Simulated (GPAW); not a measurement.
## Work function of 1T-VS2 monolayer at several levels

Wanted: work functions and dipole of 1T-VS2 monolayer, with the cost of each level.

Program: GPAW 26.7.0. Level of theory: GPAW, PAW setups; layer in a repeated cell with vacuum, relaxation of atoms and in-plane cell, in the first sound run; inputs show where later runs differ. Results are calculated unless marked as measured.

## 1. Starting point

The cell holds 3 atoms: 2 S and 1 V. Its edges and angles: a = 3.170 Å, b = 3.170 Å, c = 21.248 Å, α = 90.0°, β = 90.0°, γ = 120.0°. Vacuum lies along c.

## 2. Relaxing the atoms

The atoms are relaxed first, since the surface dipole, and with it the work function, follows the positions of the outer layers.

Contents of run.py:

```python
import json
import numpy as np
from ase import Atoms
from ase.filters import FrechetCellFilter
from ase.optimize import BFGS
from gpaw import GPAW, PW

slab = Atoms(
    ['S', 'V', 'S'],
    positions=[
        [1.58500, 0.91510, 9.00000],
        [0.00000, 0.00000, 10.62425],
        [-0.00000, 1.83020, 12.24849]],
    cell=[[3.17, 0.0, 0.0], [-1.585, 2.7453, 0.0], [0.0, 0.0, 21.2485]],
    pbc=[True, True, True],
    magmoms=[0.0, 1.0, 0.0])

slab.calc = GPAW(mode=PW(600), xc='PBE', kpts={'size': (12, 12, 1), 'gamma': True},
                 occupations={'name': 'fermi-dirac', 'width': 0.05}, nbands='160%',
                 convergence={'density': 1e-05}, maxiter=200,
                 symmetry={'tolerance': 1e-3}, txt='slab.txt')
result = {}
# The in-plane cell is free; stress needs a cell that repeats along all three vectors
path = []
opt = BFGS(FrechetCellFilter(slab, mask=[1, 1, 0, 0, 0, 1]), maxstep=0.2)
opt.attach(lambda: path.append((slab.get_potential_energy(), slab.positions.tolist(), slab.get_forces().tolist())))
result['relaxed'] = bool(opt.run(fmax=0.02, steps=45))
result['path'] = path
result['cell'] = slab.cell.tolist()
print('in-plane lattice', slab.cell.cellpar().round(4)[[0, 1, 5]])
energy = slab.get_potential_energy()
fermi = slab.calc.get_fermi_level()
v = slab.calc.get_electrostatic_potential().mean((0, 1)) - fermi
n = slab.calc.get_pseudo_density().mean((0, 1))
L = slab.cell[2, 2]
z = np.arange(len(v)) * L / len(v)
low, high = slab.positions[:, 2].min(), slab.positions[:, 2].max()
below, above = np.interp([low - 6.8, high + 6.8], z, v)
slopes = [np.interp(x, z, np.gradient(v, z)) for x in (low - 6.8, high + 6.8)]
eps = np.array([[slab.calc.get_eigenvalues(k, s) for k in range(len(slab.calc.get_ibz_k_points()))]
                for s in range(slab.calc.get_number_of_spins())]) - fermi
top, bottom = eps[eps < 0].max(), eps[eps > 0].min()
dipole = slab.get_dipole_moment()[2]
print(f'energy {energy:.4f} eV, Fermi level {fermi:.4f} eV, dipole {dipole:.5f} e A')
print(f'potential 6.8 A off the faces, from the Fermi level: lower {below:.4f} eV, upper {above:.4f} eV')
print(f'slope of the potential there: lower {slopes[0]:.5f}, upper {slopes[1]:.5f} eV/A')
print(f'nearest levels on the mesh: {top:.4f} and {bottom:.4f} eV')
print('magnetic moment', round(slab.get_magnetic_moment(), 3))
result.update(energy=energy, fermi=fermi, dipole=dipole, below=below, above=above, slopes=slopes, edges=[top, bottom],
              z=z.tolist(), v=v.tolist(), n=n.tolist(), positions=slab.positions.tolist(),
              forces=slab.get_forces(apply_constraint=False).tolist(), moments=slab.get_magnetic_moments().tolist())
json.dump(result, open('result.json', 'w'))
```

On the command line:

```
> OMP_NUM_THREADS=1 OPENBLAS_NUM_THREADS=1 python run.py
```

The log of the run:

```text
Step          Energy          fmax
BFGS:    0      -18.994246        1.792880
BFGS:    1      -19.084639        1.508682
BFGS:    2      -19.239467        0.541755
BFGS:    3      -19.257629        0.244531
BFGS:    4      -19.260146        0.236801
BFGS:    5      -19.271835        0.075979
BFGS:    6      -19.272617        0.022507
BFGS:    7      -19.272705        0.001989
in-plane lattice [  3.1912   3.1912 120.    ]
energy -19.2645 eV, Fermi level -2.1390 eV, dipole -0.00006 e A
potential 6.8 A off the faces, from the Fermi level: lower 5.5232 eV, upper 5.5235 eV
slope of the potential there: lower -0.00005, upper -0.00008 eV/A
nearest levels on the mesh: -0.0691 and 0.0043 eV
magnetic moment 0.352
```

The job ended after 9.5 min (1 thread of INTEL XEON PLATINUM 8581C at 2.30GHz (Emerald Rapids), shared host; peak memory 0.6 GiB).

Numbers from this step:

```
dipole along the normal                    : -5.89e-5 e·Å
levels nearest the Fermi level on the mesh : -0.06910, 0.004298 eV from the Fermi level
site moments                               : -0.02204, 0.3606, -0.02204 μB
sum of the site moments                    : 0.3165 μB
```

Electrostatic potential energy of an electron (without an applied field's), less the Fermi level, planar mean against z:

```csv
z (Å),"electrostatic potential energy of an electron (without an applied field's), less the Fermi level, planar mean (eV)"
0.0,5.52
0.5,5.52
1.0,5.52
1.5,5.52
2.0,5.52
2.5,5.52
3.0,5.52
3.5,5.52
4.0,5.52
4.5,5.52
5.0,5.52
5.5,5.52
6.0,5.52
6.5,5.51
7.0,5.47
7.5,5.25
8.0,4.20
8.5,-0.769
9.0,-16.1
9.5,-10.9
10.0,-6.07
10.5,-14.1
11.0,-9.88
11.5,-6.02
12.0,-17.8
12.5,-7.20
13.0,2.62
13.5,4.93
14.0,5.40
14.5,5.50
15.0,5.52
15.5,5.52
16.0,5.52
16.5,5.52
17.0,5.52
17.5,5.52
18.0,5.52
18.5,5.52
19.0,5.52
19.5,5.52
20.0,5.52
20.5,5.52
21.0,5.52
```

The pseudo valence density, planar mean by z:

```
z (Å)  pseudo valence density, planar mean (e/Å³)
  6.0                                      1.4e-4
  6.5                                      6.4e-4
  7.0                                     0.00309
  7.5                                      0.0153
  8.0                                      0.0744
  8.5                                       0.279
  9.0                                       0.397
  9.5                                       0.492
 10.0                                       0.503
 10.5                                        1.54
 11.0                                       0.886
 11.5                                       0.469
 12.0                                       0.424
 12.5                                       0.388
 13.0                                       0.156
 13.5                                      0.0345
 14.0                                     0.00688
 14.5                                     0.00140
 15.0                                      2.9e-4
 15.5                                      6.3e-5
```

Site moment by atom:

```
atom  site moment (μB)
  S1            -0.022
  V2             0.361
  S3            -0.022
```

The relaxation lowered the energy of the cell by 0.279 eV (energies extrapolated to zero smearing; the optimiser's log prints free energies). The largest force left on a free atom is 0.0020 eV/Å.

## 3. The slab's potential

With the geometry fixed, the planar mean of the potential gives the vacuum level on each side.

This step: GPAW, PAW setups; slab in vacuum (GPAW 26.7.0).

The cell differs from the one that the last finished run ended in (c 21.248 → 20.945 Å).

run.py, as its differences from that of step 2:

```diff
@@ -3,4 +3,2 @@
 from ase import Atoms
-from ase.filters import FrechetCellFilter
-from ase.optimize import BFGS
 from gpaw import GPAW, PW
@@ -10,22 +8,15 @@
     positions=[
-        [1.58500, 0.91510, 9.00000],
-        [0.00000, 0.00000, 10.62425],
-        [-0.00000, 1.83020, 12.24849]],
-    cell=[[3.17, 0.0, 0.0], [-1.585, 2.7453, 0.0], [0.0, 0.0, 21.2485]],
-    pbc=[True, True, True],
+        [1.59560, 0.92122, 9.00000],
+        [-0.00000, -0.00000, 10.47235],
+        [0.00000, 1.84243, 11.94468]],
+    cell=[[3.19119, 0.0, 0.0], [-1.5956, 2.76365, 0.0], [0.0, 0.0, 20.9447]],
+    pbc=[True, True, False],
     magmoms=[0.0, 1.0, 0.0])
 
-slab.calc = GPAW(mode=PW(600), xc='PBE', kpts={'size': (12, 12, 1), 'gamma': True},
+slab.calc = GPAW(mode=PW(400), xc='PBE', kpts={'size': (12, 12, 1), 'gamma': True},
                  occupations={'name': 'fermi-dirac', 'width': 0.05}, nbands='160%',
                  convergence={'density': 1e-05}, maxiter=200,
+                 poissonsolver={'dipolelayer': 'xy'},
                  symmetry={'tolerance': 1e-3}, txt='slab.txt')
 result = {}
-# The in-plane cell is free; stress needs a cell that repeats along all three vectors
-path = []
-opt = BFGS(FrechetCellFilter(slab, mask=[1, 1, 0, 0, 0, 1]), maxstep=0.2)
-opt.attach(lambda: path.append((slab.get_potential_energy(), slab.positions.tolist(), slab.get_forces().tolist())))
-result['relaxed'] = bool(opt.run(fmax=0.02, steps=45))
-result['path'] = path
-result['cell'] = slab.cell.tolist()
-print('in-plane lattice', slab.cell.cellpar().round(4)[[0, 1, 5]])
 energy = slab.get_potential_energy()
```

The log of the run:

```text
energy -19.2252 eV, Fermi level -2.0905 eV, dipole -0.00013 e A
potential 6.8 A off the faces, from the Fermi level: lower 5.5232 eV, upper 5.5258 eV
slope of the potential there: lower 0.00002, upper -0.00002 eV/A
nearest levels on the mesh: -0.0660 and 0.0072 eV
magnetic moment 0.347
```

Run time: 37 s. Hardware: 1 thread; peak memory 0.24 GiB.

This step gave:

```
dipole along the normal                    : -1.32e-4 e·Å
levels nearest the Fermi level on the mesh : -0.06604, 0.007236 eV from the Fermi level
upper work function                        : 5.526 eV
lower work function                        : 5.523 eV
site moments                               : -0.02175, 0.3554, -0.02175 μB
sum of the site moments                    : 0.3119 μB
```

Electrostatic potential energy of an electron (without an applied field's), less the Fermi level, planar mean against z:

| z (Å) | electrostatic potential energy of an electron (without an applied field's), less the Fermi level, planar mean (eV) |
| --- | --- |
| 0.0 | 5.52 |
| 0.5 | 5.52 |
| 1.0 | 5.52 |
| 1.5 | 5.52 |
| 2.0 | 5.52 |
| 2.5 | 5.52 |
| 3.0 | 5.52 |
| 3.5 | 5.52 |
| 4.0 | 5.52 |
| 4.5 | 5.52 |
| 5.0 | 5.52 |
| 5.5 | 5.52 |
| 6.0 | 5.52 |
| 6.5 | 5.50 |
| 7.0 | 5.43 |
| 7.5 | 5.09 |
| 8.0 | 3.37 |
| 8.5 | -4.34 |
| 9.0 | -18.5 |
| 9.5 | -7.31 |
| 10.0 | -8.13 |
| 10.5 | -14.7 |
| 11.0 | -7.20 |
| 11.5 | -8.48 |
| 12.0 | -18.0 |
| 12.5 | -2.84 |
| 13.0 | 3.71 |
| 13.5 | 5.16 |
| 14.0 | 5.45 |
| 14.5 | 5.51 |
| 15.0 | 5.52 |
| 15.5 | 5.53 |
| 16.0 | 5.53 |
| 16.5 | 5.53 |
| 17.0 | 5.53 |
| 17.5 | 5.53 |
| 18.0 | 5.53 |
| 18.5 | 5.53 |
| 19.0 | 5.53 |
| 19.5 | 5.53 |
| 20.0 | 5.53 |
| 20.5 | 5.53 |

Pseudo valence density, planar mean against z:

z (Å), pseudo valence density, planar mean (e/Å³) and a bar:
```
      5.5       0.00 
      6.0       0.00 
      6.5       0.00 
      7.0       0.01 
      7.5       0.03 
      8.0       0.12 ##
      8.5       0.35 ######
      9.0       0.40 #######
      9.5       0.48 #########
     10.0       0.69 #############
     10.5       1.66 ##############################
     11.0       0.62 ###########
     11.5       0.49 #########
     12.0       0.39 #######
     12.5       0.33 ######
     13.0       0.10 ##
     13.5       0.02 
     14.0       0.00 
     14.5       0.00 
     15.0       0.00 
     15.5       0.00
```

The potential is flat to 1.6e-5 eV/Å where it is read, so the vacuum is wide enough.

## 4. Self-consistent run: xc = "RPBE"

The same geometry under RPBE, to see how far the functional moves the levels against the vacuum.

run.py, as its differences from that of step 3:

```diff
@@ -15,3 +15,3 @@
 
-slab.calc = GPAW(mode=PW(400), xc='PBE', kpts={'size': (12, 12, 1), 'gamma': True},
+slab.calc = GPAW(mode=PW(400), xc='RPBE', kpts={'size': (12, 12, 1), 'gamma': True},
                  occupations={'name': 'fermi-dirac', 'width': 0.05}, nbands='160%',
```

The log of the run:

```text
energy -18.1040 eV, Fermi level -1.9927 eV, dipole -0.00013 e A
potential 6.8 A off the faces, from the Fermi level: lower 5.4272 eV, upper 5.4299 eV
slope of the potential there: lower 0.00002, upper -0.00002 eV/A
nearest levels on the mesh: -0.0223 and 0.0008 eV
magnetic moment 0.553
```

It took 32 s on 1 thread; peak memory 0.24 GiB.

Numbers from this step:

| Property | Result |
| --- | --- |
| levels nearest the Fermi level on the mesh | -0.02227, 7.91e-4 eV from the Fermi level |
| upper work function | 5.430 eV |
| lower work function | 5.427 eV |
| site moments | -0.03275, 0.5593, -0.03275 μB |
| sum of the site moments | 0.4938 μB |

The electrostatic potential energy of an electron (without an applied field's), less the Fermi level, planar mean by z:

```
z (Å)  electrostatic potential energy of an electron (without an applied field's), less the Fermi level, planar mean (eV)
    0                                                                                                                5.43
    1                                                                                                                5.43
    2                                                                                                                5.43
    3                                                                                                                5.43
    4                                                                                                                5.43
    5                                                                                                                5.43
    6                                                                                                                5.42
    7                                                                                                                5.33
    8                                                                                                                3.28
    9                                                                                                               -18.6
   10                                                                                                               -8.25
   11                                                                                                               -7.32
   12                                                                                                               -18.1
   13                                                                                                                3.62
   14                                                                                                                5.35
   15                                                                                                                5.43
   16                                                                                                                5.43
   17                                                                                                                5.43
   18                                                                                                                5.43
   19                                                                                                                5.43
   20                                                                                                                5.43
```

Pseudo valence density, planar mean against z:

z (Å), pseudo valence density, planar mean (e/Å³) and a bar:
```
        5       0.00 
        6       0.00 
        7       0.01 
        8       0.12 #####
        9       0.40 #################
       10       0.69 ##############################
       11       0.62 ###########################
       12       0.39 #################
       13       0.10 ####
       14       0.00 
       15       0.00 
       16       0.00
```

Site moment by atom:

```
atom  site moment (μB)
  S1            -0.033
  V2             0.559
  S3            -0.033
```

Force by atom:

| atom | x (eV/Å) | y (eV/Å) | z (eV/Å) | size |
| --- | --- | --- | --- | --- |
| S1 | 0.000 | 0.000 | -0.249 | 0.249 |
| V2 | 0.000 | 0.000 | 0.000 | 0.000 |
| S3 | 0.000 | 0.000 | 0.249 | 0.249 |

The upper face's work function is 5.430 eV, against 5.526 eV in the first plane-wave PBE run at this geometry.

## 5. Self-consistent run: xc = "vdW-DF2"

The same geometry under vdW-DF2, to see how far the functional moves the levels against the vacuum (the van der Waals functionals take revPBE setups).

run.py, as its differences from that of step 4:

```diff
@@ -15,3 +15,3 @@
 
-slab.calc = GPAW(mode=PW(400), xc='RPBE', kpts={'size': (12, 12, 1), 'gamma': True},
+slab.calc = GPAW(mode=PW(400), xc='vdW-DF2', kpts={'size': (12, 12, 1), 'gamma': True},
                  occupations={'name': 'fermi-dirac', 'width': 0.05}, nbands='160%',
```

The log of the run:

```text
energy -116.4039 eV, Fermi level -2.3671 eV, dipole -0.00013 e A
potential 6.8 A off the faces, from the Fermi level: lower 5.8893 eV, upper 5.8919 eV
slope of the potential there: lower 0.00001, upper -0.00001 eV/A
nearest levels on the mesh: -0.0052 and 0.0043 eV
magnetic moment 0.497
```

Run time: 45 s. Hardware: 1 thread; peak memory 0.36 GiB.

This step gave:

| Item | Value |
| --- | --- |
| dipole along the normal | -1.33e-4 e·Å |
| levels nearest the Fermi level on the mesh | -0.005205, 0.004252 eV from the Fermi level |
| upper work function | 5.892 eV |
| lower work function | 5.889 eV |
| site moments | -0.02546, 0.4955, -0.02546 μB |
| sum of the site moments | 0.4445 μB |

The electrostatic potential energy of an electron (without an applied field's), less the Fermi level, planar mean by z:

```csv
z (Å),"electrostatic potential energy of an electron (without an applied field's), less the Fermi level, planar mean (eV)"
0,5.89
1,5.89
2,5.89
3,5.89
4,5.89
5,5.89
6,5.88
7,5.78
8,3.58
9,-18.4
10,-8.24
11,-7.31
12,-18.0
13,3.93
14,5.80
15,5.89
16,5.89
17,5.89
18,5.89
19,5.89
20,5.89
```

The upper face's work function is 5.892 eV, against 5.526 eV in the first plane-wave PBE run at this geometry.

## 6. Self-consistent run: xc = "LDA"

The same geometry under LDA, to see how far the functional moves the levels against the vacuum.

run.py, as its differences from that of step 5:

```diff
@@ -15,3 +15,3 @@
 
-slab.calc = GPAW(mode=PW(400), xc='vdW-DF2', kpts={'size': (12, 12, 1), 'gamma': True},
+slab.calc = GPAW(mode=PW(400), xc='LDA', kpts={'size': (12, 12, 1), 'gamma': True},
                  occupations={'name': 'fermi-dirac', 'width': 0.05}, nbands='160%',
```

The log of the run:

```text
energy -21.4902 eV, Fermi level -2.3478 eV, dipole -0.00013 e A
potential 6.8 A off the faces, from the Fermi level: lower 5.7745 eV, upper 5.7771 eV
slope of the potential there: lower 0.00002, upper -0.00002 eV/A
nearest levels on the mesh: -0.0233 and 0.0545 eV
magnetic moment 0.0
```

It took 31 s on 1 thread; peak memory 0.23 GiB.

This step gave:

```yaml
dipole_along_the_normal: -1.32e-4 e·Å
levels_nearest_the_fermi_level_on_the_mesh: -0.02331, 0.05449 eV from the Fermi level
upper_work_function: 5.777 eV
lower_work_function: 5.774 eV
sum_of_the_site_moments: 0 μB
```

The upper face's work function is 5.777 eV, against 5.526 eV in the first plane-wave PBE run at this geometry.

## 7. OptPBE vdW: xc = "optPBE-vdW"

The same geometry under optPBE-vdW, to see how far the functional moves the levels against the vacuum (the van der Waals functionals take revPBE setups).

run.py, as its differences from that of step 6:

```diff
@@ -15,3 +15,3 @@
 
-slab.calc = GPAW(mode=PW(400), xc='LDA', kpts={'size': (12, 12, 1), 'gamma': True},
+slab.calc = GPAW(mode=PW(400), xc='optPBE-vdW', kpts={'size': (12, 12, 1), 'gamma': True},
                  occupations={'name': 'fermi-dirac', 'width': 0.05}, nbands='160%',
```

The log of the run:

```text
energy -38.2824 eV, Fermi level -2.2738 eV, dipole -0.00013 e A
potential 6.8 A off the faces, from the Fermi level: lower 5.7543 eV, upper 5.7570 eV
slope of the potential there: lower 0.00002, upper -0.00002 eV/A
nearest levels on the mesh: -0.0031 and 0.0232 eV
magnetic moment 0.313
```

It took 50 s on 1 thread; peak memory 0.36 GiB.

This step gave:

| Property | Result |
| --- | --- |
| levels nearest the Fermi level on the mesh | -0.003092, 0.02318 eV from the Fermi level |
| upper work function | 5.757 eV |
| lower work function | 5.754 eV |
| site moments | -0.01923, 0.3210, -0.01923 μB |
| sum of the site moments | 0.2825 μB |

The upper face's work function is 5.757 eV, against 5.526 eV in the first plane-wave PBE run at this geometry.

(Part 1 of 2 ends here.)

[Logs are printed without paths, hosts, clocks, repeated set-up lines and the standing remarks that a program may print on its own settings, such as how far it seeks lower states.]

[Hosts, paths, dates, database ids (printed as entryN), source tags and the programs' standing remarks are cut or masked in the printed files.]
